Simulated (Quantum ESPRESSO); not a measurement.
# 2H-VS2, 1 layer: solver and mixing choices, part 3 of 5

Aim: which eigensolver and mixing brings 2H-VS2, 1 layer to self-consistency fastest, and whether the result stays the same.

Quantum ESPRESSO 7.5; plane-wave DFT, PBE, GBRV ultrasoft pseudopotentials.

So far. Step 3 (Ground state: david, plain mixing, beta 0.4, history 8): Counted from each run's own zero (the Fermi level), the vacuum level differs from the first run's by -2 meV. Step 4 (SCF with pw.x: david, plain mixing, beta 0.7, history 8): Counted from each run's own zero (the Fermi level), the vacuum level differs from the first run's by -3 meV.

## Step 5: SCF with pw.x: david, TF mixing, beta 0.4, history 8

File c3.in:

```
&control
  prefix = 'c3'
  outdir = './out'
  pseudo_dir = './pseudo'
  calculation = 'scf'
  tprnfor = .true.
/
&system
  ibrav = 0
  nat = 3
  ntyp = 2
  ecutwfc = 40
  ecutrho = 200
  occupations = 'smearing'
  smearing = 'fd'
  degauss = 0.004
  assume_isolated = 'esm'
  esm_bc = 'bc1'
  nspin = 2
  starting_magnetization(2) = 0.17
/
&electrons
  conv_thr = 1e-07
  mixing_beta = 0.4
  electron_maxstep = 80
  mixing_mode = 'TF'
  diagonalization = 'david'
  mixing_ndim = 8
/
ATOMIC_SPECIES
  S   32.0600  s_pbe_v1.4.uspp.F.UPF
  V   50.9415  v_pbe_v1.4.uspp.F.UPF
CELL_PARAMETERS angstrom
  3.17000000000000 0.00000000000000 0.00000000000000
  -1.58500000000000 2.74530052999667 0.00000000000000
  0.00000000000000 0.00000000000000 20.24849236826357
ATOMIC_POSITIONS crystal
  S   0.333333333333 0.666666666667 -0.080215660237
  V   0.000000000000 0.000000000000 0.000000000000
  S   0.333333333333 0.666666666667 0.080215660237
K_POINTS automatic
  12 12 1 0 0 0
```

On the command line:

```
> OMP_NUM_THREADS=1 mpirun -n 4 pw.x -nk 4 -in c3.in > c3.out
```

What it wrote:

```text
[banner, memory and clock lines left out]
Program PWSCF v.7.5 starts
[...]
Message from routine setup:
[...]
number of electrons       =        25.00
     number of Kohn-Sham states=           17
     kinetic-energy cutoff     =      40.0000  Ry
     charge density cutoff     =     200.0000  Ry
[...]
number of k points=    19  Fermi-Dirac smearing, width (Ry)=  0.0040
[...]
Dense  grid:    56891 G-vectors     FFT dimensions: (  27,  27, 180)
[...]
negative rho (up, down):  1.214E-03 8.635E-04
     Starting wfcs are   18 randomized atomic wfcs
[...]
negative rho (up, down):  1.014E-03 1.257E-03
[...]
estimated scf accuracy    <       0.11953660 Ry
     total magnetization       =     1.00 Bohr mag/cell
     absolute magnetization    =     1.58 Bohr mag/cell
[...]
negative rho (up, down):  9.270E-04 1.374E-03
[...]
estimated scf accuracy    <       0.12926164 Ry
     total magnetization       =     1.00 Bohr mag/cell
     absolute magnetization    =     1.63 Bohr mag/cell
[...]
negative rho (up, down):  5.399E-04 2.010E-03
[...]
estimated scf accuracy    <       0.04854825 Ry
     total magnetization       =     1.00 Bohr mag/cell
     absolute magnetization    =     1.55 Bohr mag/cell
[...]
negative rho (up, down):  7.011E-04 1.724E-03
[...]
estimated scf accuracy    <       0.01986052 Ry
     total magnetization       =     0.98 Bohr mag/cell
     absolute magnetization    =     1.35 Bohr mag/cell
[...]
negative rho (up, down):  7.622E-04 1.654E-03
[...]
estimated scf accuracy    <       0.00542246 Ry
     total magnetization       =     0.98 Bohr mag/cell
     absolute magnetization    =     1.31 Bohr mag/cell
[...]
negative rho (up, down):  6.676E-04 1.726E-03
[...]
estimated scf accuracy    <       0.00333258 Ry
     total magnetization       =     0.98 Bohr mag/cell
     absolute magnetization    =     1.30 Bohr mag/cell
[...]
negative rho (up, down):  7.271E-04 1.675E-03
[...]
estimated scf accuracy    <       0.00297564 Ry
     total magnetization       =     0.98 Bohr mag/cell
     absolute magnetization    =     1.33 Bohr mag/cell
[...]
negative rho (up, down):  6.764E-04 1.729E-03
[...]
estimated scf accuracy    <       0.00228866 Ry
     total magnetization       =     0.98 Bohr mag/cell
     absolute magnetization    =     1.29 Bohr mag/cell
[...]
negative rho (up, down):  6.685E-04 1.723E-03
[...]
estimated scf accuracy    <       0.00581815 Ry
     total magnetization       =     0.98 Bohr mag/cell
     absolute magnetization    =     1.32 Bohr mag/cell
[...]
negative rho (up, down):  6.731E-04 1.723E-03
[...]
estimated scf accuracy    <       0.00229536 Ry
     total magnetization       =     0.98 Bohr mag/cell
     absolute magnetization    =     1.31 Bohr mag/cell
[...]
negative rho (up, down):  1.807E-03 2.874E-03
[...]
estimated scf accuracy    <       0.00082104 Ry
     total magnetization       =     0.98 Bohr mag/cell
     absolute magnetization    =     1.31 Bohr mag/cell
[...]
negative rho (up, down):  3.670E-03 4.767E-03
[...]
estimated scf accuracy    <       0.00075148 Ry
     total magnetization       =     0.98 Bohr mag/cell
     absolute magnetization    =     1.35 Bohr mag/cell
[...]
negative rho (up, down):  4.606E-03 5.687E-03
[...]
estimated scf accuracy    <       0.00080666 Ry
     total magnetization       =     0.98 Bohr mag/cell
     absolute magnetization    =     1.34 Bohr mag/cell
[...]
negative rho (up, down):  5.273E-03 6.372E-03
[...]
estimated scf accuracy    <       0.00067337 Ry
     total magnetization       =     0.98 Bohr mag/cell
     absolute magnetization    =     1.33 Bohr mag/cell
[...]
negative rho (up, down):  5.426E-03 6.510E-03
[...]
estimated scf accuracy    <       0.00068445 Ry
     total magnetization       =     0.98 Bohr mag/cell
     absolute magnetization    =     1.32 Bohr mag/cell
[...]
negative rho (up, down):  4.615E-03 5.568E-03
[...]
estimated scf accuracy    <       0.00045823 Ry
     total magnetization       =     0.98 Bohr mag/cell
     absolute magnetization    =     1.31 Bohr mag/cell
[...]
negative rho (up, down):  5.249E-03 6.216E-03
[...]
estimated scf accuracy    <       0.00037235 Ry
     total magnetization       =     0.98 Bohr mag/cell
     absolute magnetization    =     1.30 Bohr mag/cell
[...]
negative rho (up, down):  4.111E-03 5.106E-03
[...]
estimated scf accuracy    <       0.00009892 Ry
     total magnetization       =     0.98 Bohr mag/cell
     absolute magnetization    =     1.31 Bohr mag/cell
[...]
negative rho (up, down):  4.734E-03 5.713E-03
[...]
estimated scf accuracy    <       0.00032964 Ry
     total magnetization       =     0.98 Bohr mag/cell
     absolute magnetization    =     1.32 Bohr mag/cell
[...]
negative rho (up, down):  3.506E-03 4.491E-03
[...]
estimated scf accuracy    <       0.00018423 Ry
     total magnetization       =     0.98 Bohr mag/cell
     absolute magnetization    =     1.31 Bohr mag/cell
[...]
negative rho (up, down):  3.450E-03 4.438E-03
[...]
estimated scf accuracy    <       0.00009268 Ry
     total magnetization       =     0.98 Bohr mag/cell
     absolute magnetization    =     1.31 Bohr mag/cell
[...]
negative rho (up, down):  2.583E-03 3.577E-03
[...]
estimated scf accuracy    <       0.00010040 Ry
     total magnetization       =     0.98 Bohr mag/cell
     absolute magnetization    =     1.31 Bohr mag/cell
[...]
negative rho (up, down):  1.663E-03 2.656E-03
[...]
estimated scf accuracy    <       0.00001190 Ry
     total magnetization       =     0.98 Bohr mag/cell
     absolute magnetization    =     1.31 Bohr mag/cell
[...]
negative rho (up, down):  1.498E-03 2.479E-03
[...]
estimated scf accuracy    <       0.00015419 Ry
     total magnetization       =     0.98 Bohr mag/cell
     absolute magnetization    =     1.31 Bohr mag/cell
[...]
negative rho (up, down):  1.340E-03 2.312E-03
[...]
estimated scf accuracy    <       0.00010068 Ry
     total magnetization       =     0.98 Bohr mag/cell
     absolute magnetization    =     1.31 Bohr mag/cell
[...]
negative rho (up, down):  1.068E-03 2.042E-03
[...]
estimated scf accuracy    <       0.00001030 Ry
     total magnetization       =     0.98 Bohr mag/cell
     absolute magnetization    =     1.31 Bohr mag/cell
[...]
negative rho (up, down):  8.483E-04 1.843E-03
[...]
estimated scf accuracy    <       0.00000136 Ry
     total magnetization       =     0.98 Bohr mag/cell
     absolute magnetization    =     1.31 Bohr mag/cell
[...]
negative rho (up, down):  8.153E-04 1.830E-03
[...]
estimated scf accuracy    <       0.00000199 Ry
     total magnetization       =     0.98 Bohr mag/cell
     absolute magnetization    =     1.31 Bohr mag/cell
[...]
negative rho (up, down):  7.858E-04 1.810E-03
[...]
estimated scf accuracy    <       0.00000064 Ry
     total magnetization       =     0.98 Bohr mag/cell
     absolute magnetization    =     1.30 Bohr mag/cell
[...]
negative rho (up, down):  7.879E-04 1.815E-03
[...]
estimated scf accuracy    <       0.00000017 Ry
     total magnetization       =     0.98 Bohr mag/cell
     absolute magnetization    =     1.30 Bohr mag/cell
[...]
negative rho (up, down):  7.977E-04 1.824E-03
[...]
estimated scf accuracy    <       0.00000022 Ry
     total magnetization       =     0.98 Bohr mag/cell
     absolute magnetization    =     1.30 Bohr mag/cell
[...]
negative rho (up, down):  7.970E-04 1.823E-03
[...]
the Fermi energy is    -5.9018 ev
!    total energy              =    -193.44696788 Ry
     estimated scf accuracy    <       0.00000005 Ry
     smearing contrib. (-TS)   =      -0.00029583 Ry
     internal energy E=F+TS    =    -193.44667206 Ry
[...]
one-electron contribution =     605.92034246 Ry
     hartree contribution      =    -306.98979287 Ry
     xc contribution           =     -36.37635082 Ry
     ewald contribution        =    -456.00087082 Ry
     total magnetization       =     0.98 Bohr mag/cell
     absolute magnetization    =     1.30 Bohr mag/cell
     convergence has been achieved in  32 iterations
     negative rho (up, down):  7.970E-04 1.823E-03
[...]
Total force =     0.100581     Total SCF correction =     0.000661
[...]
```

Run time: 62 s. Hardware: 4 MPI ranks of Arm Neoverse V1, shared host; peak memory 0.57 GiB.

This step gave:

| Item | Value |
| --- | --- |
| Fermi energy | -5.902 eV |
| site moments | -0.0616, 0.8991, -0.0616 μB |
| vacuum line at the lower end of the cell, over the Fermi level | 5.902 eV |
| vacuum line at the upper end of the cell, over the Fermi level | 5.902 eV |

The program's own clock; routines nest. Time by routine:

| routine | wall time (s) | calls |
| --- | --- | --- |
| PWSCF | 61.71 | 1 |
| electrons | 60.06 | 1 |
| c_bands | 40.34 | 33 |
| cegterg | 35.79 | 330 |
| h_psi | 27.4 | 1627 |
| fftw | 23.87 | 36606 |
| vloc_psi | 22.77 | 1627 |
| sum_band | 11.53 | 33 |
| newd | 3.95 | 33 |
| v_of_rho | 3.56 | 33 |
| calbec | 3.01 | 1997 |
| add_vuspsi | 2.3 | 1627 |
| s_psi | 2.25 | 1627 |
| h_psi:calbec | 2.2 | 1627 |

Counted from each run's own zero (the Fermi level), the vacuum level differs from the first run's by -1 meV.

## Step 6: Self-consistent run: david, local-TF mixing, beta 0.7, history 8

c4.in, as its differences from the input of step 5:

```diff
@@ -1,3 +1,3 @@
 &control
-  prefix = 'c3'
+  prefix = 'c4'
   outdir = './out'
@@ -23,5 +23,5 @@
   conv_thr = 1e-07
-  mixing_beta = 0.4
+  mixing_beta = 0.7
   electron_maxstep = 80
-  mixing_mode = 'TF'
+  mixing_mode = 'local-TF'
   diagonalization = 'david'
```

On the command line:

```
> OMP_NUM_THREADS=1 mpirun -n 4 pw.x -nk 4 -in c4.in > c4.out
```

What it wrote:

```text
[banner, memory and clock lines left out]
Program PWSCF v.7.5 starts
[...]
Message from routine setup:
[...]
number of electrons       =        25.00
     number of Kohn-Sham states=           17
     kinetic-energy cutoff     =      40.0000  Ry
     charge density cutoff     =     200.0000  Ry
[...]
number of k points=    19  Fermi-Dirac smearing, width (Ry)=  0.0040
[...]
Dense  grid:    56891 G-vectors     FFT dimensions: (  27,  27, 180)
[...]
negative rho (up, down):  1.214E-03 8.635E-04
     Starting wfcs are   18 randomized atomic wfcs
[...]
negative rho (up, down):  8.297E-04 1.514E-03
[...]
estimated scf accuracy    <       0.11953660 Ry
     total magnetization       =     1.00 Bohr mag/cell
     absolute magnetization    =     1.58 Bohr mag/cell
[...]
negative rho (up, down):  7.039E-04 1.579E-03
[...]
estimated scf accuracy    <       0.11061031 Ry
     total magnetization       =     1.00 Bohr mag/cell
     absolute magnetization    =     1.54 Bohr mag/cell
[...]
negative rho (up, down):  5.881E-04 1.825E-03
[...]
estimated scf accuracy    <       0.02858010 Ry
     total magnetization       =     0.99 Bohr mag/cell
     absolute magnetization    =     1.46 Bohr mag/cell
[...]
negative rho (up, down):  7.132E-04 1.669E-03
[...]
estimated scf accuracy    <       0.01162295 Ry
     total magnetization       =     0.98 Bohr mag/cell
     absolute magnetization    =     1.32 Bohr mag/cell
[...]
negative rho (up, down):  7.285E-04 1.672E-03
[...]
estimated scf accuracy    <       0.00201388 Ry
     total magnetization       =     0.98 Bohr mag/cell
     absolute magnetization    =     1.31 Bohr mag/cell
[...]
negative rho (up, down):  7.034E-04 1.692E-03
[...]
estimated scf accuracy    <       0.00134130 Ry
     total magnetization       =     0.98 Bohr mag/cell
     absolute magnetization    =     1.32 Bohr mag/cell
[...]
negative rho (up, down):  9.946E-04 2.019E-03
[...]
estimated scf accuracy    <       0.00048620 Ry
     total magnetization       =     0.98 Bohr mag/cell
     absolute magnetization    =     1.31 Bohr mag/cell
[...]
negative rho (up, down):  1.433E-03 2.384E-03
[...]
estimated scf accuracy    <       0.00022690 Ry
     total magnetization       =     0.98 Bohr mag/cell
     absolute magnetization    =     1.30 Bohr mag/cell
[...]
negative rho (up, down):  1.220E-03 2.203E-03
[...]
estimated scf accuracy    <       0.00013991 Ry
     total magnetization       =     0.98 Bohr mag/cell
     absolute magnetization    =     1.29 Bohr mag/cell
[...]
negative rho (up, down):  1.030E-03 2.030E-03
[...]
estimated scf accuracy    <       0.00002762 Ry
     total magnetization       =     0.98 Bohr mag/cell
     absolute magnetization    =     1.30 Bohr mag/cell
[...]
negative rho (up, down):  8.833E-04 1.889E-03
[...]
estimated scf accuracy    <       0.00000397 Ry
     total magnetization       =     0.98 Bohr mag/cell
     absolute magnetization    =     1.30 Bohr mag/cell
[...]
negative rho (up, down):  7.916E-04 1.818E-03
[...]
estimated scf accuracy    <       0.00000171 Ry
     total magnetization       =     0.98 Bohr mag/cell
     absolute magnetization    =     1.30 Bohr mag/cell
[...]
negative rho (up, down):  7.961E-04 1.822E-03
[...]
estimated scf accuracy    <       0.00000022 Ry
     total magnetization       =     0.98 Bohr mag/cell
     absolute magnetization    =     1.30 Bohr mag/cell
[...]
negative rho (up, down):  7.970E-04 1.823E-03
[...]
the Fermi energy is    -5.9016 ev
!    total energy              =    -193.44696788 Ry
     estimated scf accuracy    <       0.00000003 Ry
     smearing contrib. (-TS)   =      -0.00029611 Ry
     internal energy E=F+TS    =    -193.44667177 Ry
[...]
one-electron contribution =     605.92471819 Ry
     hartree contribution      =    -306.99398468 Ry
     xc contribution           =     -36.37653446 Ry
     ewald contribution        =    -456.00087082 Ry
     total magnetization       =     0.98 Bohr mag/cell
     absolute magnetization    =     1.30 Bohr mag/cell
     convergence has been achieved in  14 iterations
     negative rho (up, down):  7.970E-04 1.823E-03
[...]
Total force =     0.100369     Total SCF correction =     0.000079
[...]
```

Wall time 36 s (4 MPI ranks); peak memory 0.57 GiB; 2.4 min of CPU time.

This step gave:

```
site moments : -0.0615, 0.899, -0.0615 μB
```

The program's own clock; routines nest. Time by routine:

| routine | wall time (s) | calls |
| --- | --- | --- |
| PWSCF | 35.9 | 1 |
| electrons | 34.24 | 1 |
| c_bands | 22.28 | 15 |
| cegterg | 19.44 | 150 |
| h_psi | 14.78 | 919 |
| fftw | 12.52 | 19318 |
| vloc_psi | 12.25 | 919 |
| sum_band | 5.25 | 15 |
| mix_rho | 3.3 | 15 |
| ffts | 1.86 | 1559 |
| newd | 1.83 | 15 |
| v_of_rho | 1.66 | 15 |
| calbec | 1.62 | 1109 |
| add_vuspsi | 1.25 | 919 |

Counted from each run's own zero (the Fermi level), the vacuum level differs from the first run's by -1 meV.

[end of part 3 of 5]

[Logs are printed without paths, hosts, clocks, repeated set-up lines and the standing remarks that a program may print on its own settings, such as how far it seeks lower states.]

[Hosts, paths, dates, database ids (printed as entryN), source tags and the programs' standing remarks are cut or masked in the printed files.]

[Maps of the electrostatic potential energy from the unnamed code leave out the sawtooth potential of an applied field or a dipole correction, so their vacuum need not be flat; planar profiles and work functions include it.]
